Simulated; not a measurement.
# Splitting and covalency of the σ-bonded e_g levels at the R point in a model cubic perovskite KCoBr₃

I want to know whether the width of the upper e_g band in cubic KCoBr₃ can be understood from nearest-neighbour hopping. That band holds the electrons that would carry current in a non-magnetic crystal, and its bromine content governs how strongly neighbouring cobalt ions feel each other. The extremes lie at Γ and R, where the algebra is short enough to do by hand.

The cell is hypothetical: an ideal cubic perovskite, relaxed with PBE and held non-magnetic. It need not be a known phase.

| quantity | symbol | value | unit | origin |
| --- | --- | --- | --- | --- |
| metal-anion distance | d | 2.522 | Å | from the cell |
| on-site level of the e_g orbitals, from the Fermi level | ε_d | −0.5518 | eV | computed [1] |
| on-site level of the anion p orbital along the bond | ε_pσ | −3.408 | eV | computed [1] |
| size of the hopping z² to p_z along z | ∣V_pdσ∣ | 0.9996 | eV | computed [1] |
| size of the hopping t₂g to p across the bond | ∣V_pdπ∣ | 0.4693 | eV | computed [1] |
| size of the hopping between bond-directed p orbitals of neighbouring anions | t_pp | 0.4492 | eV | computed [1] |

[1] Computed: unnamed code, constrained RPA on PBE, plane waves, PAW.

All levels are counted from the Fermi level. The on-site levels and hoppings are computed, by projecting the PBE bands onto cobalt d and bromine p orbitals. They belong to that choice of orbitals and energy window. Since they come from the bands I shall compare with, the check concerns only my truncation to near neighbours.

## Reducing the problem to two levels

I start from Hψ = Eψ in a basis of orthogonal Bloch sums, so no overlap matrix appears. I keep the p–d hopping along each Co–Br bond and the p–p hopping between neighbouring bromines on different axes. Longer hops are dropped because they should be weaker; the comparison will test this.

The z² orbital couples to p along z with V_pdσ, and to p along x and y with −V_pdσ/2. The two anions on an axis lie on opposite sides of the metal, so their Bloch sum gives a factor of size 2 sin(ka/2). At Γ the sines vanish, and the d level stands alone at ε_d. At R each sine is one, and the squared coupling is

4V_pdσ²(1 + ¼ + ¼) = 6V_pdσ²

The partner x²−y² sees only the x and y bonds, each with strength √3/2, and gives 4V_pdσ²(¾ + ¾), the same value. The pair stays degenerate, as cubic symmetry demands.

The three bond-directed p sums at R are coupled pairwise by −4t_pp. Their symmetric a₁g combination drops by 8t_pp and the e_g pair rises by 4t_pp. Only the e_g pair meets the d orbitals:

ε_p′ = ε_pσ + 4t_pp = −3.408 + 4 × 0.4492 = −1.611 eV

What remains is a 2×2 problem:

E± = (ε_d + ε_p′)/2 ± ρ, with ρ = √(δ² + 6V_pdσ²) and δ = (ε_d − ε_p′)/2

## Numbers at R

Half the difference of the levels is

δ = (−0.5518 + 1.611)/2 = 0.5296 eV

and half the splitting is

ρ = √(0.5296² + 6 × 0.9996²) = 2.505 eV

The two levels follow:

E₊ = (−0.5518 − 1.611)/2 + 2.505 = 1.424 eV

E₋ = (−0.5518 − 1.611)/2 − 2.505 = −3.586 eV

Their splitting is

E₊ − E₋ = 2 × 2.505 = 5.010 eV

The eigenvector gives the d weight of the antibonding state:

w_d = ½(1 + δ/ρ) = ½(1 + 0.5296/2.505) = 0.606

Equal levels would give one half, so this state is strongly covalent, with only a modest excess of d. The rise of the σ∗ band from Γ to R is

W_σ∗ = E₊ − ε_d = 1.424 + 0.5518 = 1.976 eV

## Dependence on bond length

In the muffin-tin-orbital picture, the tail of an orbital of angular momentum l falls as r^−(l+1). Expanding it about a site at distance d, and picking out the part of angular momentum l′, takes l′ derivatives. The coupling therefore goes as d^−(l+l′+1), which for p and d is

V_pd ∝ d⁻⁴

Harrison's familiar rule has a slightly smaller exponent. It is the geometric mean of a free-electron-like d⁻² law for p–p coupling and the d⁻⁵ law for d–d coupling:

V_pd ∝ d^−7/2

I take the difference between the two as the uncertainty of the exponent; a single cell at 2.522 Å cannot decide it. Since δ² is only about a twentieth of 6V_pdσ², the splitting nearly follows V_pdσ. With the levels held fixed, a bond shorter by 1 % raises the hopping by 3.5 to 4 % and the splitting by nearly 0.2 eV.

Both σ and π hopping carry the same power of d, so their ratio should hardly depend on bond length:

|V_pdσ/V_pdπ| = 0.9996/0.4693 = 2.13

| step | symbol | value | unit |
| --- | --- | --- | --- |
| level of the e_g combination of p orbitals at R | ε_p' | −1.611 | eV |
| half the difference of the levels | δ | 0.5296 | eV |
| half the splitting | ρ | 2.505 | eV |
| antibonding level | E_+ | 1.424 | eV |
| bonding level | E_- | −3.586 | eV |
| splitting | E_+ - E_- | 5.010 | eV |
| d weight of the antibonding state | w_d | 0.606 | – |
| width of the σ* band from Γ, where it sits at ε_d, to R | W_σ^* | 1.976 | eV |
| ratio of σ to π hopping | ∣V_pdσ/V_pdπ∣ | 2.13 | – |

## Against the full bands

The reference is the set of Kohn–Sham levels solved directly in the same PBE calculation.

| quantity | estimate | reference | unit | estimate less reference |
| --- | --- | --- | --- | --- |
| antibonding e_g level at R, against the Kohn-Sham level solved directly | 1.424 | 1.889 (a) | eV | −0.465 |
| bonding e_g level at R | −3.586 | −3.586 (a) | eV | 0 |
| splitting | 5.010 | 5.474 (a) | eV | −0.46 (−8.5 %) |
| antibonding level at R less the e_g level at Γ | 1.976 | 2.433 (a) | eV | −0.457 (−18.8 %) |

(a) Full calculation, as in [1].

The bonding level agrees, but the antibonding level is 0.465 eV too low. This pattern says more than either number alone. The sum E₊ + E₋ equals ε_d + ε_p′ and does not contain the p–d coupling. Symmetry allows only one d pair and one p pair of e_g type at R, so this remains true when longer hops are kept. The full set of projected hoppings reproduces the bands almost exactly, so the whole 0.465 eV is missing from the two diagonal levels.

Γ helps to show which one. The reference puts the e_g level there at 1.889 − 2.433, or about −0.54 eV, which is within about 0.01 eV of ε_d. Hopping between nearest cobalts shifts the d level by equal and opposite amounts at Γ and R, so it can hardly matter at R. Γ alone cannot rule out a cancellation there by hops between more distant cobalts, but the full projection settles the matter: nearly all of the missing energy belongs to ε_p′.

Raising ε_p′ alone by that much would lift the bonding level by roughly 0.3 eV. To bring it back, the p–d coupling at R must be about a tenth stronger than my nearest-neighbour value. The full projection shows that p–d hops to the cobalts one cell to the side of the bond supply this. The exact hit on the bonding level is thus a cancellation of two omissions.

The full projection also shows where the rise in ε_p′ comes from: hopping between bromine p orbitals on parallel bonds. Side-by-side neighbours one cell apart raise the level at R by about 0.15 eV, and neighbours across a face diagonal, in the planes that contain the bond, by about 0.3 eV. Each hop is weak, but there are many of them and they add up.

So the hand model gives a splitting of about 5 eV, good to a tenth, but it underestimates the band's rise by almost a fifth.

## Next calculation

I would next put the longer hops into the two-level problem at R. By the argument above, ε_p′ and the coupling should both go up, and the d weight should go down, to roughly 0.55.

For a real cobalt(II) bromide, a spin-polarised relaxation matters more. A high-spin ion puts more electrons into the antibonding e_g states, which should lengthen the bonds and reduce the hopping and the splitting. Exchange would also lower the majority-spin d level and raise the minority one, so the d weight of the antibonding state would fall for the first and rise for the second.

Measured cost of this study's runs, whether or not they are used above (PBE, KCoBr3, 5 atoms, cutoff 420 eV), all on 4 threads of Arm Neoverse V2, shared host:

| run | k-mesh | screening k-mesh | wall time |
| --- | --- | --- | --- |
| cell relaxation | 4×4×4 | – | 5.7 s |
| SCF and constrained RPA | 6×6×6 | 4×4×4 | 8.3 min |
